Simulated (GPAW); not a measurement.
**In15CuP16 (InP32 Cu1): moments or none**

Aim: find out whether In15CuP16 (InP32 Cu1) carries moments when they start parallel, and what they gain.

Method: PBE; plane waves with GPAW's PAW setups, scalar-relativistic, in GPAW 26.7.0.

### Step 1. Set-up

Symmetry: P-42m, No. 111, tetragonal system. Conventional cell: a = 11.738 Å, b = 11.738 Å, c = 5.869 Å, α = 90.00°, β = 90.00°, γ = 90.00°. Nearest to Cu lie 4 P at 2.54 Å. Nearest to P lie 3 In at 2.54 Å and 1 Cu at 2.54 Å. In has 4 P at 2.54 Å nearest. P has 4 In at 2.54 Å nearest. P has 4 In at 2.54 Å nearest. substitutional dopants on the host's lattice, its constants typed without a cited source, atoms not relaxed. Farther neighbours are not listed.

The cell is a made-up one and need not be a known phase.

### Step 2. Start 1: ferro +

Parallel moments need no larger cell; this start tests for a ferromagnetic state only.

Input file order1.py:

```python
import json
import numpy as np
from ase import Atoms
from ase.parallel import paropen, parprint
from gpaw import GPAW

atoms = Atoms(['Cu', 'P', 'In', 'P', 'In', 'P', 'In', 'P', 'In', 'P', 'In', 'P', 'In', 'P', 'In', 'P', 'In', 'P', 'In', 'P', 'In', 'P', 'In', 'P', 'In', 'P', 'In', 'P', 'In', 'P', 'In', 'P'],
    cell=[[11.738, 0.0, 0.0],
         [0.0, 11.738, 0.0],
         [0.0, 0.0, 5.869]],
    scaled_positions=[[0.0, 0.0, 0.0],
         [0.125, 0.125, 0.25],
         [0.0, 0.25, 0.5],
         [0.125, 0.375, 0.75],
         [0.25, 0.0, 0.5],
         [0.375, 0.125, 0.75],
         [0.25, 0.25, 0.0],
         [0.375, 0.375, 0.25],
         [0.0, 0.5, 0.0],
         [0.125, 0.625, 0.25],
         [0.0, 0.75, 0.5],
         [0.125, 0.875, 0.75],
         [0.25, 0.5, 0.5],
         [0.375, 0.625, 0.75],
         [0.25, 0.75, 0.0],
         [0.375, 0.875, 0.25],
         [0.5, 0.0, 0.0],
         [0.625, 0.125, 0.25],
         [0.5, 0.25, 0.5],
         [0.625, 0.375, 0.75],
         [0.75, 0.0, 0.5],
         [0.875, 0.125, 0.75],
         [0.75, 0.25, 0.0],
         [0.875, 0.375, 0.25],
         [0.5, 0.5, 0.0],
         [0.625, 0.625, 0.25],
         [0.5, 0.75, 0.5],
         [0.625, 0.875, 0.75],
         [0.75, 0.5, 0.5],
         [0.875, 0.625, 0.75],
         [0.75, 0.75, 0.0],
         [0.875, 0.875, 0.25]],
    pbc=True,
    magmoms=[1.0, 0.0, 0.0, 0.0, 0.0, 0.0, 0.0, 0.0, 0.0, 0.0, 0.0, 0.0, 0.0, 0.0, 0.0, 0.0, 0.0, 0.0, 0.0, 0.0, 0.0, 0.0, 0.0, 0.0, 0.0, 0.0, 0.0, 0.0, 0.0, 0.0, 0.0, 0.0])
atoms.calc = GPAW(mode={'name': 'pw', 'ecut': 450},
    xc='PBE',
    kpts={'size': (3, 3, 5), 'gamma': True},
    occupations={'name': 'fermi-dirac', 'width': 0.05},
    convergence={'density': 1e-05, 'energy': 1e-05},
    maxiter=200,
    mixer={'name': 'pulay', 'beta': 0.05, 'nmaxold': 6, 'weight': 50},
    symmetry={'tolerance': 1e-4},
    txt='order1.txt')
e = atoms.get_potential_energy(force_consistent=True)
res = {'free_energy': e, 'energy_sigma0': atoms.get_potential_energy(), 'fermi_energy': atoms.calc.get_fermi_level()}
res['moments'] = atoms.get_magnetic_moments().tolist()
res['total'] = atoms.get_magnetic_moment()
parprint('site moments (muB):', np.round(res['moments'], 3))
parprint(f"total moment: {res['total']:.3f} muB")
parprint(f'free energy: {e:.6f} eV')
atoms.calc.write('order1.gpw')
with paropen('results.json', 'w') as f:
    json.dump(res, f)
```

Started as:

```console
OMP_NUM_THREADS=1 mpirun -n 4 gpaw python order1.py > order1.log
```

Numbers of over 12 decimals in the logs are rounded to 6 here.

What it wrote:

```text
site moments (muB): [-0. -0. -0. -0. -0. -0. -0. -0. -0. -0. -0. -0.  0. -0. -0. -0. -0. -0.
  0. -0. -0. -0. -0. -0.  0. -0.  0. -0.  0. -0. -0. -0.]
total moment: -0.002 muB
free energy: -135.701388 eV

--- order1.txt ---
Input parameters:
  mode=PW(ecut=450),
  convergence={'density': 1e-05, 'energy': 1e-05},
  kpts=MonkhorstPack(size=(3, 3, 5), gamma=True),
  maxiter=200,
  mixer=Pulay(name='pulay', nmaxold=6, beta=0.05, weight=50, sigma=0.015, g_ss=None),
  occupations=Occupations(name='fermi-dirac', width=0.05),
  symmetry=Symmetry(tolerance=0.0001),
  xc=XC(name='PBE')

Diagonalizing LCAO Hamiltonian
Converting LCAO to pw mode
        .----------------------------.
       /|                            |
      / |                            |
     /  |  P             P           |
    /   |       P              P     |
   /  In|            In              |
  /    P|         P   P          P   |
 *      .---In------------In---------.
 |     / P   P          P  P        /
 | In /       In In         In     /
 |   /         P             P    /
 |  /nP In         IP  In        /
 | /      In            In      /
 |/                            /
 Cu------------In-------------*

Atoms  # Å, Bohr magnetons
|    | symbol |         x |         y |        z |    initial magnetic moments |
|----|--------|-----------|-----------|----------|-----------------------------|
|  0 |     Cu |  0.000000 |  0.000000 | 0.000000 | ( 0.0000,  0.0000,  1.0000) |
|  1 |      P |  1.467250 |  1.467250 | 1.467250 | ( 0.0000,  0.0000,  0.0000) |
|  2 |     In |  0.000000 |  2.934500 | 2.934500 | ( 0.0000,  0.0000,  0.0000) |
|  3 |      P |  1.467250 |  4.401750 | 4.401750 | ( 0.0000,  0.0000,  0.0000) |
|  4 |     In |  2.934500 |  0.000000 | 2.934500 | ( 0.0000,  0.0000,  0.0000) |
|  5 |      P |  4.401750 |  1.467250 | 4.401750 | ( 0.0000,  0.0000,  0.0000) |
|  6 |     In |  2.934500 |  2.934500 | 0.000000 | ( 0.0000,  0.0000,  0.0000) |
|  7 |      P |  4.401750 |  4.401750 | 1.467250 | ( 0.0000,  0.0000,  0.0000) |
|  8 |     In |  0.000000 |  5.869000 | 0.000000 | ( 0.0000,  0.0000,  0.0000) |
|  9 |      P |  1.467250 |  7.336250 | 1.467250 | ( 0.0000,  0.0000,  0.0000) |
| 10 |     In |  0.000000 |  8.803500 | 2.934500 | ( 0.0000,  0.0000,  0.0000) |
| 11 |      P |  1.467250 | 10.270750 | 4.401750 | ( 0.0000,  0.0000,  0.0000) |
| 12 |     In |  2.934500 |  5.869000 | 2.934500 | ( 0.0000,  0.0000,  0.0000) |
| 13 |      P |  4.401750 |  7.336250 | 4.401750 | ( 0.0000,  0.0000,  0.0000) |
| 14 |     In |  2.934500 |  8.803500 | 0.000000 | ( 0.0000,  0.0000,  0.0000) |
| 15 |      P |  4.401750 | 10.270750 | 1.467250 | ( 0.0000,  0.0000,  0.0000) |
| 16 |     In |  5.869000 |  0.000000 | 0.000000 | ( 0.0000,  0.0000,  0.0000) |
| 17 |      P |  7.336250 |  1.467250 | 1.467250 | ( 0.0000,  0.0000,  0.0000) |
| 18 |     In |  5.869000 |  2.934500 | 2.934500 | ( 0.0000,  0.0000,  0.0000) |
| 19 |      P |  7.336250 |  4.401750 | 4.401750 | ( 0.0000,  0.0000,  0.0000) |
| 20 |     In |  8.803500 |  0.000000 | 2.934500 | ( 0.0000,  0.0000,  0.0000) |
| 21 |      P | 10.270750 |  1.467250 | 4.401750 | ( 0.0000,  0.0000,  0.0000) |
| 22 |     In |  8.803500 |  2.934500 | 0.000000 | ( 0.0000,  0.0000,  0.0000) |
| 23 |      P | 10.270750 |  4.401750 | 1.467250 | ( 0.0000,  0.0000,  0.0000) |
| 24 |     In |  5.869000 |  5.869000 | 0.000000 | ( 0.0000,  0.0000,  0.0000) |
| 25 |      P |  7.336250 |  7.336250 | 1.467250 | ( 0.0000,  0.0000,  0.0000) |
| 26 |     In |  5.869000 |  8.803500 | 2.934500 | ( 0.0000,  0.0000,  0.0000) |
| 27 |      P |  7.336250 | 10.270750 | 4.401750 | ( 0.0000,  0.0000,  0.0000) |
| 28 |     In |  8.803500 |  5.869000 | 2.934500 | ( 0.0000,  0.0000,  0.0000) |
| 29 |      P | 10.270750 |  7.336250 | 4.401750 | ( 0.0000,  0.0000,  0.0000) |
| 30 |     In |  8.803500 |  8.803500 | 0.000000 | ( 0.0000,  0.0000,  0.0000) |
| 31 |      P | 10.270750 | 10.270750 | 1.467250 | ( 0.0000,  0.0000,  0.0000) |

Unit cell  # Å
| periodic |         x |         y |        z |   lengths |    angles |
|----------|-----------|-----------|----------|-----------|-----------|
|      yes | 11.738000 |  0.000000 | 0.000000 | 11.738000 | 90.000000 |
|      yes |  0.000000 | 11.738000 | 0.000000 | 11.738000 | 90.000000 |
|      yes |  0.000000 |  0.000000 | 5.869000 |  5.869000 | 90.000000 |

Number of symmetries: 8

BZ-sampling:
  Number of BZ points: 45
  Number of IBZ points: 9

  Monkhorst-Pack size: [3, 3, 5]
  Monkhorst-Pack shift: [0, 0, 0]

K-points  # in reciprocal-cell coordinates
|   |                                coordinates |     weight |
|---|--------------------------------------------|------------|
| 0 | (  0.00000000,   0.00000000,   0.00000000) | 0.02222222 |
| 1 | (  0.00000000,   0.00000000,   0.20000000) | 0.04444444 |
| 2 | (  0.00000000,   0.00000000,   0.40000000) | 0.04444444 |
| 3 | (  0.33333333,   0.00000000,   0.00000000) | 0.08888889 |
| 4 | (  0.33333333,   0.00000000,   0.20000000) | 0.17777778 |
| 5 | (  0.33333333,   0.00000000,   0.40000000) | 0.17777778 |
| 6 | (  0.33333333,   0.33333333,   0.00000000) | 0.08888889 |
| 7 | (  0.33333333,   0.33333333,   0.20000000) | 0.17777778 |
| 8 | (  0.33333333,   0.33333333,   0.40000000) | 0.17777778 |

Plane wave coefficients: 17550
Cutoff: 450.000000 eV

Spin-components: 2 (collinear spins)
Bands:           177
Projectors:      176
Spin-degeneracy: 1
Datatype:        complex128

Parallelization:
  kpt:    4
  domain: 1
  band:   1

Density:
  Valence electrons: 286.0
  Components: 2
  Grid points: [60 60 30]
  Charge: 0.0  # |e|

Potential:
  Grid points: [60 60 30]

species:
  Cu:
    name:    Copper
    Z:       29.0
    valence: 11
    core:    18
    charge:  0.0  # [|e|]
    compensation charges:
      type: gauss
      rc: 0.33  # [Å]
      lmax: 2
    cutoffs:
      filter: 2.06  # [Å]
      core: 2.43  # [Å]
    projectors
    | kind |    occ | energy [eV] | rcut [Å] |
    |------|--------|-------------|----------|
    |   4s |  1.000 |      -4.609 |    1.164 |
    |   4p |  0.000 |      -0.698 |    1.164 |
    |   3d | 10.000 |      -5.039 |    1.058 |
    |    s |        |      22.603 |    1.164 |
    |    p |        |      26.513 |    1.164 |
    |    d |        |      22.172 |    1.058 |

    Using partial waves for Cu as LCAO basis

  P:
    name:    Phosphorus
    Z:       15.0
    valence: 5
    core:    10
    charge:  0.0  # [|e|]
    compensation charges:
      type: gauss
      rc: 0.30  # [Å]
      lmax: 2
    cutoffs:
      filter: 1.69  # [Å]
      core: 1.81  # [Å]
    projectors
    | kind |    occ | energy [eV] | rcut [Å] |
    |------|--------|-------------|----------|
    |   3s |  2.000 |     -13.968 |    0.953 |
    |   3p |  3.000 |      -5.506 |    0.953 |
    |    s |        |      13.244 |    0.953 |
    |    p |        |      21.705 |    0.953 |
    |    d |        |       0.000 |    0.953 |

    Using partial waves for P as LCAO basis

  In:
    name:    Indium
    Z:       49.0
    valence: 13
    core:    36
    charge:  0.0  # [|e|]
    compensation charges:
      type: gauss
      rc: 0.36  # [Å]
      lmax: 2
    cutoffs:
      filter: 2.09  # [Å]
      core: 2.48  # [Å]
    projectors
    | kind |    occ | energy [eV] | rcut [Å] |
    |------|--------|-------------|----------|
    |   5s |  2.000 |      -8.203 |    1.185 |
    |   5p |  1.000 |      -2.521 |    1.244 |
    |   4d | 10.000 |     -18.629 |    1.148 |
    |    s |        |      19.008 |    1.185 |
    |    p |        |      24.691 |    1.244 |
    |    d |        |       8.583 |    1.148 |

    Using partial waves for In as LCAO basis

Reference energy: -2593499.365282  # eV

eigensolver:
  PPCG
  Converge bands: occupied
  niter=2

density mixing:
  Pulay-Mixer
  Linear mixing parameters: 0.05
  Old densities: 6
  Fourier metric: weight=50, sigma=0.015

occupation numbers:
  Fermi-Dirac:
    width: 0.0500  # eV

poisson solver:
  ecut: 3600.000000  # eV

xc functional:
  name: PBE with 2 nearest neighbor stencil

convergence criteria:
- Maximum integral of absolute [dens]ity change: 1e-05 electrons / valence electron
- Maximum [total energy] change in last 3 cyles: 1e-05 eV / valence electron
- Maximum integral of absolute [eigenst]ate change: 4e-08 eV^2 / valence electron
maximum number of iterations: 200

SCF iterations
|iter     |      energy | eigst |  dens |  magmom |
|---------|-------------|-------|-------|---------|
|iter:   1|       0s | -143.330469 | -0.15 |       |  +0.9917|
|iter:   2|      48s | -139.635158 | -1.23 | -1.04 |  +1.0258|
|iter:   3|      96s | -138.417267 | -2.20 | -1.15 |  +1.0040|
|iter:   4|     143s | -135.796325 | -1.11 | -1.20 |  +0.7860|
|iter:   5|     191s | -135.693984 | -2.58 | -1.53 |  +0.7885|
|iter:   6|     240s | -135.679407 | -2.38 | -1.53 |  +0.6838|
|iter:   7|     288s | -135.639286 | -2.99 | -1.69 |  +0.6085|
|iter:   8|     336s | -135.659435 | -3.13 | -1.79 |  +0.4391|
|iter:   9|     384s | -135.654602 | -3.82 | -2.32 |  +0.4137|
|iter:  10|     432s | -135.656535 | -4.00 | -2.47 |  +0.3377|
[... 13 iterations left out ...]
|iter:  24|    1106s | -135.657718c| -6.77 | -4.11 |  +0.0322|
|iter:  25|    1154s | -135.657719c| -6.97 | -4.11 |  +0.0111|
|iter:  26|    1203s | -135.657744c| -6.92 | -4.07 |  +0.0012|
|iter:  27|    1241s | -135.657742c| -7.73c| -4.33 |  -0.0010|
|iter:  28|    1279s | -135.657745c| -7.81c| -4.34 |  -0.0003|
|iter:  29|    1303s | -135.657747c| -7.67c| -4.42 |  +0.0038|
|iter:  30|    1327s | -135.657748c| -7.73c| -4.50 |  +0.0068|
|iter:  31|    1350s | -135.657747c| -7.57c| -4.57 |  +0.0028|
|iter:  32|    1398s | -135.657749c| -7.49c| -4.64 |  -0.0027|
|iter:  33|    1422s | -135.657750c| -8.30c| -5.04c|  -0.0025|

Converged in 33 steps
Energy contributions relative to reference atoms: (reference = -2593499.365282)

Energy contributions:
  Kinetic:         314.112615
  Coulomb:        -293.431083
  Zero:              3.132355
  External:          0.000000
  Xc:             -159.428000
  Entropy:          -0.087276
  Spinorbit:         0.000000
  ----------------------------
  Free energy:    -135.701388
  Extrapolated:   -135.657750

dipole moment: (-143.654510, -143.654510, -150.667953)  # |e|*Ang

Total magnetic moment: (0.000000, 0.000000, -0.002494)

Local magnetic moments
|        x |        y |         z |
|----------|----------|-----------|
| 0.000000 | 0.000000 | -0.000458 |  # Cu   0
| 0.000000 | 0.000000 | -0.000066 |  # P    1
| 0.000000 | 0.000000 | -0.000011 |  # In   2
| 0.000000 | 0.000000 | -0.000021 |  # P    3
| 0.000000 | 0.000000 | -0.000011 |  # In   4
| 0.000000 | 0.000000 | -0.000021 |  # P    5
| 0.000000 | 0.000000 | -0.000003 |  # In   6
| 0.000000 | 0.000000 | -0.000028 |  # P    7
| 0.000000 | 0.000000 | -0.000002 |  # In   8
| 0.000000 | 0.000000 | -0.000021 |  # P    9
| 0.000000 | 0.000000 | -0.000011 |  # In  10
| 0.000000 | 0.000000 | -0.000066 |  # P   11
| 0.000000 | 0.000000 |  0.000000 |  # In  12
| 0.000000 | 0.000000 | -0.000028 |  # P   13
| 0.000000 | 0.000000 | -0.000003 |  # In  14
| 0.000000 | 0.000000 | -0.000021 |  # P   15
[...]
| 0.000000 | 0.000000 | -0.000003 |  # In  22
| 0.000000 | 0.000000 | -0.000021 |  # P   23
| 0.000000 | 0.000000 |  0.000001 |  # In  24
| 0.000000 | 0.000000 | -0.000028 |  # P   25
| 0.000000 | 0.000000 |  0.000000 |  # In  26
| 0.000000 | 0.000000 | -0.000021 |  # P   27
| 0.000000 | 0.000000 |  0.000000 |  # In  28
| 0.000000 | 0.000000 | -0.000021 |  # P   29
| 0.000000 | 0.000000 | -0.000003 |  # In  30
| 0.000000 | 0.000000 | -0.000066 |  # P   31

Fermi level: 4.619
Eigenvalues  # (at kpt = [0.000, 0.000, 0.000])
| band index |      eig [eV] | occ [0-1] |      eig [eV] | occ [0-1] |
|------------|---------------|-----------|---------------|-----------|
|          0 |        -9.660 |     1.000 |        -9.660 |     1.000 |
|        ... |               |           |               |           |
|        133 |         3.387 |     1.000 |         3.387 |     1.000 |
|        134 |         3.420 |     1.000 |         3.420 |     1.000 |
|        135 |         3.420 |     1.000 |         3.420 |     1.000 |
|        136 |         3.671 |     1.000 |         3.671 |     1.000 |
|        137 |         3.758 |     1.000 |         3.758 |     1.000 |
|        138 |         3.866 |     1.000 |         3.866 |     1.000 |
|        139 |         4.050 |     1.000 |         4.050 |     1.000 |
|        140 |         4.050 |     1.000 |         4.050 |     1.000 |
|        141 |         4.894 |     0.004 |         4.894 |     0.004 |
|        142 |         4.912 |     0.003 |         4.912 |     0.003 |
|        143 |         4.912 |     0.003 |         4.912 |     0.003 |
|        144 |         5.473 |     0.000 |         5.473 |     0.000 |
|        145 |         6.531 |     0.000 |         6.531 |     0.000 |
|        146 |         6.531 |     0.000 |         6.531 |     0.000 |
|        147 |         6.548 |     0.000 |         6.548 |     0.000 |
|        148 |         6.979 |     0.000 |         6.979 |     0.000 |
|        ... |               |           |               |           |
|        176 |         9.869 |     0.000 |        10.079 |     0.000 |

No gap
No difference between direct/indirect transitions
```

Elapsed: 25 min, on 4 MPI ranks of Arm Neoverse V1, shared host; peak memory 3.2 GiB.

Spin moment in the augmentation sphere by element, in μB:

```csv
element,atoms,mean,spread (r.m.s.),least,largest
Cu,1,-0.0005,0.0000,-0.0005,-0.0005
P,16,0.0000,0.0000,-0.0001,0.0000
In,15,0.0000,0.0000,0.0000,0.0000
```

The atoms farthest from the mean of their element:

```csv
atom,"x, y, z (Å)",spin moment in the augmentation sphere (μB)
P2,"1.47, 1.47, 1.47",-0.0001
P12,"1.47, 10.27, 4.40",-0.0001
P32,"10.27, 10.27, 1.47",-0.0001
P22,"10.27, 1.47, 4.40",-0.0001
P10,"1.47, 7.34, 1.47",0.0000
P16,"4.40, 10.27, 1.47",0.0000
P6,"4.40, 1.47, 4.40",0.0000
P4,"1.47, 4.40, 4.40",0.0000
```

Numbers from this step:

* final state: non-magnetic

After 33 cycles the seed has died away: no moment is left.

(Part 1 of 2 ends here.)

[Logs and program files are shortened in this print: banners, set-up blocks, solver, clock and traceback lines can be left out without a mark of their own.]

[Logs are printed without paths, hosts, clocks, repeated set-up lines and the standing remarks that a program may print on its own settings, such as how far it seeks lower states.]

[Hosts, paths, dates, database ids (printed as entryN), source tags and the programs' standing remarks are cut or masked in the printed files.]

[Where a cell is said to come from a database of computed structures, the database is the Materials Project.]
